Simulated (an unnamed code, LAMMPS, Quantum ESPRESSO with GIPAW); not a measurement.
# Si5Al8Sr5O27: from melt to NMR spectrum, part 2 of 3

LAMMPS, the unnamed code and Quantum ESPRESSO with GIPAW; PBE.

So far: A classical quench; DFT relaxation.

## 3. Electric field gradients

Quadrupolar couplings follow from the ground-state density, with its shape near the nuclei restored by PAW, so they come from a single point.

This step: DFT, PBE, plane waves, PAW, scalar-relativistic, field gradients; PAW set soft_1, on the relaxed atoms.

The input, input.yaml:

```yaml
crystal:
  lattice:
    - [8.57115691, 0.13864105, -0.19868038]
    - [0.13864105, 8.15493668, 0.04377501]
    - [-0.19868038, 0.04377501, 8.65400772]
  atoms:
    - { symbol: Si, position: [0.89532554, 0.42960796, 0.89999851] }
    - { symbol: Si, position: [0.2059575, 0.86907662, 0.79863431] }
[... 37 atom lines left out ...]
    - { symbol: O, position: [0.344308, 0.77370398, 0.70682378] }
    - { symbol: O, position: [0.2723593, 0.05381174, 0.83820174] }
    - { symbol: O, position: [0.62186369, 0.15718814, 0.21310059] }
    - { symbol: O, position: [0.63719411, 0.58998857, 0.22274155] }
    - { symbol: O, position: [0.78599016, 0.38475712, 0.39680755] }
    - { symbol: O, position: [0.24521511, 0.1583172, 0.4301784] }
  symmetry: { detect: false }
kpoints:
  mp_grid: { grid: [2, 2, 2] }
scf:
  occupations: { method: fixed }
hamiltonian:
  xc: pbe
  pseudopotentials: { kind: paw, frozen_core: stored, paw: { folder: soft_1 } }
output:
  forces: true
  stress: true
  efg: { quadrupole_moments_barn: { Al: 0.1466, Sr: 0.305, O: -0.02558 } }
  write_density: true
  write_potential: true
  elf: true
  volumetric_format: npy
```

Started as:

```sh
dft run input.yaml --threads 4 --pin off --max-ram 14336MiB --backend cpu --events-out ev --progress --plain --runs-dir out
```

What it wrote:

```text
[... set-up, SCF cycles and energies left out ...]
--- PAW observables at the nuclei: V_zz in 10²¹ V/m², potentials from the cell's mean, atoms counted from 1 ---
  atom   1  Si V_zz =    -1.520173   η = 0.9273   by run symmetry: not_imposed
            electrostatic potential = -1356.984588 V   contact ρ = none
  atom   2  Si V_zz =    -1.983817   η = 0.5105   by run symmetry: not_imposed
            electrostatic potential = -1357.780068 V   contact ρ = none
  atom   3  Si V_zz =    -3.177212   η = 0.7772   by run symmetry: not_imposed
            electrostatic potential = -1357.640860 V   contact ρ = none
  atom   4  Si V_zz =    +3.912634   η = 0.3822   by run symmetry: not_imposed
            electrostatic potential = -1356.683187 V   contact ρ = none
  atom   5  Si V_zz =    +2.759669   η = 0.6912   by run symmetry: not_imposed
            electrostatic potential = -1356.617207 V   contact ρ = none
  atom   6  Al V_zz =    -0.854287   η = 0.6071   by run symmetry: not_imposed   C_q = -3.0283 MHz
            electrostatic potential = -1227.397378 V   contact ρ = none
  atom   7  Al V_zz =    +2.065366   η = 0.1336   by run symmetry: not_imposed   C_q = +7.3213 MHz
            electrostatic potential = -1228.102985 V   contact ρ = none
  atom   8  Al V_zz =    -1.472182   η = 0.2760   by run symmetry: not_imposed   C_q = -5.2185 MHz
            electrostatic potential = -1227.692891 V   contact ρ = none
  atom   9  Al V_zz =    -2.376014   η = 0.5729   by run symmetry: not_imposed   C_q = -8.4224 MHz
            electrostatic potential = -1228.598026 V   contact ρ = none
  atom  10  Al V_zz =    -2.213445   η = 0.4979   by run symmetry: not_imposed   C_q = -7.8462 MHz
            electrostatic potential = -1228.857978 V   contact ρ = none
  atom  11  Al V_zz =    +2.859024   η = 0.4256   by run symmetry: not_imposed   C_q = +10.1346 MHz
            electrostatic potential = -1228.094238 V   contact ρ = none
  atom  12  Al V_zz =    +5.479934   η = 0.6504   by run symmetry: not_imposed   C_q = +19.4251 MHz
            electrostatic potential = -1228.383327 V   contact ρ = none
  atom  13  Al V_zz =    +1.602046   η = 0.8670   by run symmetry: not_imposed   C_q = +5.6789 MHz
            electrostatic potential = -1228.137353 V   contact ρ = none
  atom  14  Sr V_zz =    +3.796726   η = 0.3248   by run symmetry: not_imposed   C_q = +28.0004 MHz
            electrostatic potential = -5508.254487 V   contact ρ = none
  atom  15  Sr V_zz =    -7.645110   η = 0.6334   by run symmetry: not_imposed   C_q = -56.3817 MHz
            electrostatic potential = -5507.646596 V   contact ρ = none
  atom  16  Sr V_zz =    +8.007782   η = 0.2600   by run symmetry: not_imposed   C_q = +59.0563 MHz
            electrostatic potential = -5507.976485 V   contact ρ = none
  atom  17  Sr V_zz =    +5.318740   η = 0.6016   by run symmetry: not_imposed   C_q = +39.2250 MHz
            electrostatic potential = -5508.091660 V   contact ρ = none
  atom  18  Sr V_zz =   -11.523547   η = 0.5922   by run symmetry: not_imposed   C_q = -84.9846 MHz
            electrostatic potential = -5507.293195 V   contact ρ = none
  atom  19  O  V_zz =    +6.836005   η = 0.1427   by run symmetry: not_imposed   C_q = -4.2282 MHz
            electrostatic potential = -621.393416 V   contact ρ = none
  atom  20  O  V_zz =    +5.852759   η = 0.3854   by run symmetry: not_imposed   C_q = -3.6201 MHz
            electrostatic potential = -622.835754 V   contact ρ = none
  atom  21  O  V_zz =    +7.880494   η = 0.1790   by run symmetry: not_imposed   C_q = -4.8743 MHz
            electrostatic potential = -622.595871 V   contact ρ = none
  atom  22  O  V_zz =    +4.347655   η = 0.1466   by run symmetry: not_imposed   C_q = -2.6891 MHz
            electrostatic potential = -622.361222 V   contact ρ = none
  atom  23  O  V_zz =    +6.632797   η = 0.4704   by run symmetry: not_imposed   C_q = -4.1025 MHz
            electrostatic potential = -621.367342 V   contact ρ = none
  atom  24  O  V_zz =    -9.212679   η = 0.6968   by run symmetry: not_imposed   C_q = +5.6982 MHz
            electrostatic potential = -620.116724 V   contact ρ = none
  atom  25  O  V_zz =    +6.335890   η = 0.6450   by run symmetry: not_imposed   C_q = -3.9189 MHz
[...]
atom  26  O  V_zz =    +6.677446   η = 0.5812   by run symmetry: not_imposed   C_q = -4.1301 MHz
[...]
atom  27  O  V_zz =    +4.368971   η = 0.7831   by run symmetry: not_imposed   C_q = -2.7023 MHz
[...]
atom  28  O  V_zz =    +5.714730   η = 0.2563   by run symmetry: not_imposed   C_q = -3.5347 MHz
[...]
atom  29  O  V_zz =    +2.626317   η = 0.5107   by run symmetry: not_imposed   C_q = -1.6244 MHz
[...]
atom  30  O  V_zz =    +7.447989   η = 0.3164   by run symmetry: not_imposed   C_q = -4.6067 MHz
[...]
atom  31  O  V_zz =    -7.002870   η = 0.9037   by run symmetry: not_imposed   C_q = +4.3314 MHz
[...]
atom  32  O  V_zz =    +6.515479   η = 0.3848   by run symmetry: not_imposed   C_q = -4.0300 MHz
[...]
atom  33  O  V_zz =    +9.432957   η = 0.2090   by run symmetry: not_imposed   C_q = -5.8345 MHz
[...]
atom  34  O  V_zz =    -6.714268   η = 0.1966   by run symmetry: not_imposed   C_q = +4.1529 MHz
[...]
atom  35  O  V_zz =    +5.838851   η = 0.7252   by run symmetry: not_imposed   C_q = -3.6115 MHz
[...]
atom  36  O  V_zz =    +5.625969   η = 0.5329   by run symmetry: not_imposed   C_q = -3.4798 MHz
[...]
atom  37  O  V_zz =    +6.919446   η = 0.5486   by run symmetry: not_imposed   C_q = -4.2798 MHz
[...]
atom  38  O  V_zz =    +3.134026   η = 0.6634   by run symmetry: not_imposed   C_q = -1.9385 MHz
            electrostatic potential = -622.998600 V   contact ρ = none
  atom  39  O  V_zz =    +6.736289   η = 0.6393   by run symmetry: not_imposed   C_q = -4.1665 MHz
            electrostatic potential = -621.647648 V   contact ρ = none
  atom  40  O  V_zz =    +7.149970   η = 0.6267   by run symmetry: not_imposed   C_q = -4.4224 MHz
            electrostatic potential = -621.852495 V   contact ρ = none
  atom  41  O  V_zz =    +4.970961   η = 0.1920   by run symmetry: not_imposed   C_q = -3.0746 MHz
            electrostatic potential = -622.088611 V   contact ρ = none
  atom  42  O  V_zz =    -3.562762   η = 0.2265   by run symmetry: not_imposed   C_q = +2.2036 MHz
            electrostatic potential = -621.983483 V   contact ρ = none
  atom  43  O  V_zz =    +6.610461   η = 0.2177   by run symmetry: not_imposed   C_q = -4.0887 MHz
            electrostatic potential = -621.755584 V   contact ρ = none
  atom  44  O  V_zz =    -5.086586   η = 0.3766   by run symmetry: not_imposed   C_q = +3.1462 MHz
            electrostatic potential = -621.595336 V   contact ρ = none
  atom  45  O  V_zz =    -3.416759   η = 0.6406   by run symmetry: not_imposed   C_q = +2.1133 MHz
            electrostatic potential = -622.584169 V   contact ρ = none
--- Band table (eV; the first three rows and the last of 8) ---
[...]
```

The job ended after 34 s (4 threads of Arm Neoverse V1, shared host; peak memory 2.4 GiB; 2.2 min of CPU time).

The largest coupling is 85.0 MHz, on Sr18 (Sr[6]).

Valence density in the ab plane at fractional z = 0.395, with atoms of Si and Al and Sr and O within 0.2 Å of it. It is the smooth field of the valence electrons, not physical close to the nuclei.

Ten steps, logarithmic in the rise over the least value, from '_' (0.0 e/Å³) to '@' (7.0 e/Å³), each cell a mean:
```
::--==++==::....::--++==--::::--====--::........
::++####**==::..::--++++--::--++##%%**==::..__..
--**%%@@%%++--....::------::--**@@@@%%++::..__..
--++%%@@%%++::..__..::::....--**%%@@%%++::......
--==**##**==::____________..::==**##**==::::::::
----==++==::..______________..::======--::------
==::::----::..____________....::::::::::--======
==::::--==--::..__________..::::......::--======
--::--==++++==::..______....::::......::--------
::::--==++++==--............::::::..::::::::::::
....::--==++==--::------::......::--====--....__
____..::------::==++****++--....--++****++--..__
______......::--++######**==::::==**@@@@##==..__
____________..--**########++::::==##@@@@%%++::__
__________....::++########==::..--++##%%**==..__
______..::--------++****++--....::--==++==::..__
......::==****==--------::........::::::::......
....::==**%%%%**==::............................
::..::==**%%@@##==::__________..______....::::::
::....--++####**--....________________....::----
......::======--::........____________....::::::
....::::::::::::::::----::..................::::
```
Columns run along a (8.6 Å), rows up along b (8.2 Å). Atoms in or near the plane, at fractional coordinates: Si at (0.09, 0.66), Al at (0.73, 0.62), Al at (0.06, 0.07), Sr at (0.44, 0.37), O at (0.71, 0.86), O at (0.13, 0.86), O at (0.79, 0.38).

ELF in the ab plane at fractional z = 0.395, with atoms of Si and Al and Sr and O within 0.2 Å of it. It is the smooth field of the valence electrons, not physical close to the nuclei.

Values, 12 rows by 16 columns, each cell a mean:
```
0.41 0.76 0.73 0.47 0.12 0.12 0.62 0.75 0.38 0.17 0.64 0.72 0.62 0.23 0.06 0.09
0.52 0.74 0.62 0.81 0.39 0.07 0.39 0.46 0.17 0.33 0.79 0.54 0.76 0.49 0.07 0.08
0.32 0.73 0.77 0.61 0.25 0.02 0.03 0.04 0.03 0.21 0.66 0.79 0.68 0.20 0.19 0.21
0.30 0.28 0.29 0.27 0.14 0.05 0.01 0.02 0.05 0.08 0.17 0.31 0.20 0.37 0.62 0.60
0.24 0.20 0.46 0.67 0.56 0.25 0.02 0.03 0.10 0.13 0.07 0.02 0.03 0.40 0.53 0.44
0.11 0.25 0.58 0.74 0.65 0.21 0.22 0.27 0.11 0.08 0.09 0.22 0.45 0.30 0.11 0.07
0.02 0.11 0.33 0.49 0.26 0.39 0.77 0.75 0.67 0.13 0.21 0.70 0.78 0.78 0.47 0.07
0.01 0.02 0.05 0.07 0.07 0.62 0.61 0.37 0.81 0.28 0.27 0.76 0.58 0.74 0.65 0.16
0.04 0.09 0.32 0.54 0.43 0.27 0.64 0.76 0.56 0.09 0.09 0.41 0.62 0.54 0.24 0.05
0.10 0.21 0.66 0.77 0.78 0.61 0.14 0.10 0.05 0.04 0.04 0.06 0.10 0.09 0.07 0.09
0.04 0.08 0.60 0.78 0.77 0.68 0.18 0.03 0.02 0.03 0.04 0.03 0.04 0.15 0.22 0.18
0.03 0.08 0.19 0.35 0.40 0.20 0.22 0.39 0.16 0.03 0.10 0.13 0.07 0.09 0.22 0.19
```
Columns run along a (8.6 Å), rows up along b (8.2 Å). Atoms in or near the plane, at fractional coordinates: Si at (0.09, 0.66), Al at (0.73, 0.62), Al at (0.06, 0.07), Sr at (0.44, 0.37), O at (0.71, 0.86), O at (0.13, 0.86), O at (0.79, 0.38).

## 4. Ground state in pw.x

gipaw.x reads the ground state of pw.x, so the SCF is repeated there with files that carry the core reconstruction and a tight threshold. One k-point at (¼, ¼, ¼) stands for the zone, which converges faster than Γ at the same cost.

A patched development version of Quantum ESPRESSO. The PAW files were made with ld1.x from the pslibrary 1.0.0 recipes, with GIPAW reconstruction switched on.

The input, scf.in:

```
&control
  calculation = 'scf'
  prefix = 'x'
  outdir = './tmp/'
  pseudo_dir = './'
/
&system
  ibrav = 0
  nat = 45
  ntyp = 4
  ecutwfc = 50
  ecutrho = 330
  nbnd = 128
  nosym = .true.
/
&electrons
  conv_thr = 1.0d-09
  mixing_beta = 0.7
  electron_maxstep = 100
/
ATOMIC_SPECIES
  Si 28.085 Si.pbe-n-kjpaw_psl.1.0.0-gipaw.UPF
  Al 26.982 Al.pbe-n-kjpaw_psl.1.0.0-gipaw.UPF
  Sr 87.620 Sr.pbe-spn-kjpaw_psl.1.0.0-gipaw.UPF
  O 15.999 O.pbe-n-kjpaw_psl.1.0.0-gipaw.UPF
CELL_PARAMETERS angstrom
  8.57115691 0.13864105 -0.19868038
  0.13864105 8.15493668 0.04377501
  -0.19868038 0.04377501 8.65400772
ATOMIC_POSITIONS crystal
  Si 0.89532554 0.42960796 0.89999851
  Si 0.20595750 0.86907662 0.79863431
  Si 0.08811651 0.66205243 0.39466684
  Si 0.73533746 0.77696253 0.89579267
  Si 0.49837308 0.66596161 0.10883789
  Al 0.86683825 0.87376079 0.58500983
  Al 0.79950837 0.27159954 0.21560533
  Al 0.72833769 0.61526529 0.41294804
  Al 0.77568068 0.25404144 0.56370924
  Al 0.06424437 0.06690605 0.39947867
  Al 0.66276773 0.94443543 0.21183982
  Al 0.46774148 0.59723589 0.72063931
  Al 0.15545704 0.58635327 0.05810491
  Sr 0.17174286 0.31669383 0.67957602
  Sr 0.56554312 0.18428776 0.86663882
  Sr 0.45042279 0.93663985 0.50440192
  Sr 0.43881811 0.37488146 0.38658516
  Sr 0.21062822 0.03826853 0.10897185
  O 0.75565796 0.90303131 0.03672269
  O 0.21808327 0.54345879 0.48264572
  O 0.04254029 0.87155122 0.70380668
  O 0.97071188 0.14290859 0.22587043
  O 0.71795329 0.87166613 0.72950673
  O 0.56463213 0.67799681 0.92316228
  O 0.78349584 0.34468219 0.02063302
  O 0.04197133 0.59748454 0.22038090
  O 0.71402852 0.85717808 0.39800961
  O 0.58150184 0.59683574 0.55490094
  O 0.40903718 0.41145564 0.78259698
  O 0.86592043 0.34340790 0.73212640
  O 0.92210564 0.66908445 0.49505816
  O 0.35475845 0.54236748 0.12015647
  O 0.86486066 0.62898118 0.89090478
  O 0.91014819 0.08681151 0.52906905
  O 0.46833151 0.85829173 0.16658208
  O 0.08382466 0.41716948 0.94657797
  O 0.13390917 0.85879596 0.37280816
  O 0.58994218 0.18475905 0.58699675
  O 0.18102242 0.78011919 0.96874046
  O 0.34430800 0.77370398 0.70682378
  O 0.27235930 0.05381174 0.83820174
  O 0.62186369 0.15718814 0.21310059
  O 0.63719411 0.58998857 0.22274155
  O 0.78599016 0.38475712 0.39680755
  O 0.24521511 0.15831720 0.43017840
K_POINTS crystal
  1
  0.25 0.25 0.25 1
```

Started as:

```sh
mpirun -np 4 pw.x -in scf.in > scf.out
```

What it wrote:

```text
bravais-lattice index     =            0
     lattice parameter (alat)  =      16.2036  a.u.
     unit-cell volume          =    4078.5867 (a.u.)^3
     number of atoms/cell      =           45
     number of atomic types    =            4
     number of electrons       =       256.00
     number of Kohn-Sham states=          128
     kinetic-energy cutoff     =      50.0000  Ry
     charge density cutoff     =     330.0000  Ry
     scf convergence threshold =      1.0E-09
     mixing beta               =       0.7000
     number of iterations used =            8  plain     mixing
     Exchange-correlation= SLA-PW-PBX-PBC
                           (   1   4   3   4   0   0   0)
[...]
Si                4.00    28.08500     Si( 1.00)
     Al                3.00    26.98200     Al( 1.00)
     Sr               10.00    87.62000     Sr( 1.00)
     O                 6.00    15.99900     O ( 1.00)

     No symmetry found
[...]
number of k points=     1
[...]
Dense  grid:   412837 G-vectors     FFT dimensions: (  96,  90,  96)

     Smooth grid:   194827 G-vectors     FFT dimensions: (  75,  72,  75)

     Check: negative core charge=   -0.000003

     Initial potential from superposition of free atoms

     starting charge     255.9409, renormalised to     256.0000
     Starting wfcs are  200 randomized atomic wfcs

     Self-consistent Calculation

     iteration #  1     ecut=    50.00 Ry     beta= 0.70
     Davidson diagonalization with overlap
     ethr =  1.00E-02,  avg # of iterations =  1.0

     total energy              =   -2971.69358794 Ry
     estimated scf accuracy    <      14.97040396 Ry

     iteration #  2     ecut=    50.00 Ry     beta= 0.70
     Davidson diagonalization with overlap
     ethr =  5.85E-03,  avg # of iterations =  7.0

     total energy              =   -2979.08582123 Ry
     estimated scf accuracy    <      12.80637192 Ry

     iteration #  3     ecut=    50.00 Ry     beta= 0.70
     Davidson diagonalization with overlap
     ethr =  5.00E-03,  avg # of iterations =  2.0

     total energy              =   -2978.59741504 Ry
     estimated scf accuracy    <       2.95555546 Ry

     iteration #  4     ecut=    50.00 Ry     beta= 0.70
     Davidson diagonalization with overlap
     ethr =  1.15E-03,  avg # of iterations =  8.0

     total energy              =   -2982.19952178 Ry
     estimated scf accuracy    <       2.96383234 Ry

     iteration #  5     ecut=    50.00 Ry     beta= 0.70
     Davidson diagonalization with overlap
     ethr =  1.15E-03,  avg # of iterations =  1.0

     total energy              =   -2981.52912754 Ry
     estimated scf accuracy    <       2.82217788 Ry

     iteration #  6     ecut=    50.00 Ry     beta= 0.70
     Davidson diagonalization with overlap
     ethr =  1.10E-03,  avg # of iterations =  1.0

     total energy              =   -2980.58188298 Ry
     estimated scf accuracy    <       1.47104371 Ry

[...]
total energy              =   -2981.44950833 Ry
[...]
iteration # 34     ecut=    50.00 Ry     beta= 0.70
     Davidson diagonalization with overlap
     ethr =  2.62E-12,  avg # of iterations =  7.0

     total energy              =   -2981.44950834 Ry
     estimated scf accuracy    <       0.00000002 Ry

     iteration # 35     ecut=    50.00 Ry     beta= 0.70
     Davidson diagonalization with overlap
     ethr =  2.62E-12,  avg # of iterations =  1.0

     total energy              =   -2981.44950834 Ry
     estimated scf accuracy    <       0.00000001 Ry

     iteration # 36     ecut=    50.00 Ry     beta= 0.70
     Davidson diagonalization with overlap
     ethr =  2.62E-12,  avg # of iterations =  4.0

     End of self-consistent calculation
     [one-electron energies left out]

!    total energy              =   -2981.44950834 Ry
     total all-electron energy =    -42650.483206 Ry
     estimated scf accuracy    <          3.9E-11 Ry

     The total energy is the sum of the following terms:
     one-electron contribution =    -440.60014601 Ry
     hartree contribution      =     373.56451760 Ry
     xc contribution           =    -349.78368211 Ry
     ewald contribution        =    -892.49963549 Ry
     one-center paw contrib.   =   -1672.13056233 Ry

     convergence has been achieved in  36 iterations
[...]
JOB DONE.
```

[end of part 2 of 3]

[Banner, clock, file and message-heading lines were taken out of the pw.x and gipaw.x logs.]

[Logs are printed without paths, hosts, clocks, repeated set-up lines and the standing remarks that a program may print on its own settings, such as how far it seeks lower states.]

[Hosts, paths, dates, database ids (printed as entryN), source tags and the programs' standing remarks are cut or masked in the printed files.]

[Where a shifted k mesh is named, it is that of the shielding runs; field gradients and relaxations by the unnamed code can have run on the unshifted mesh.]

[This study's Quantum ESPRESSO runs used a patched development version (8.0dev).]
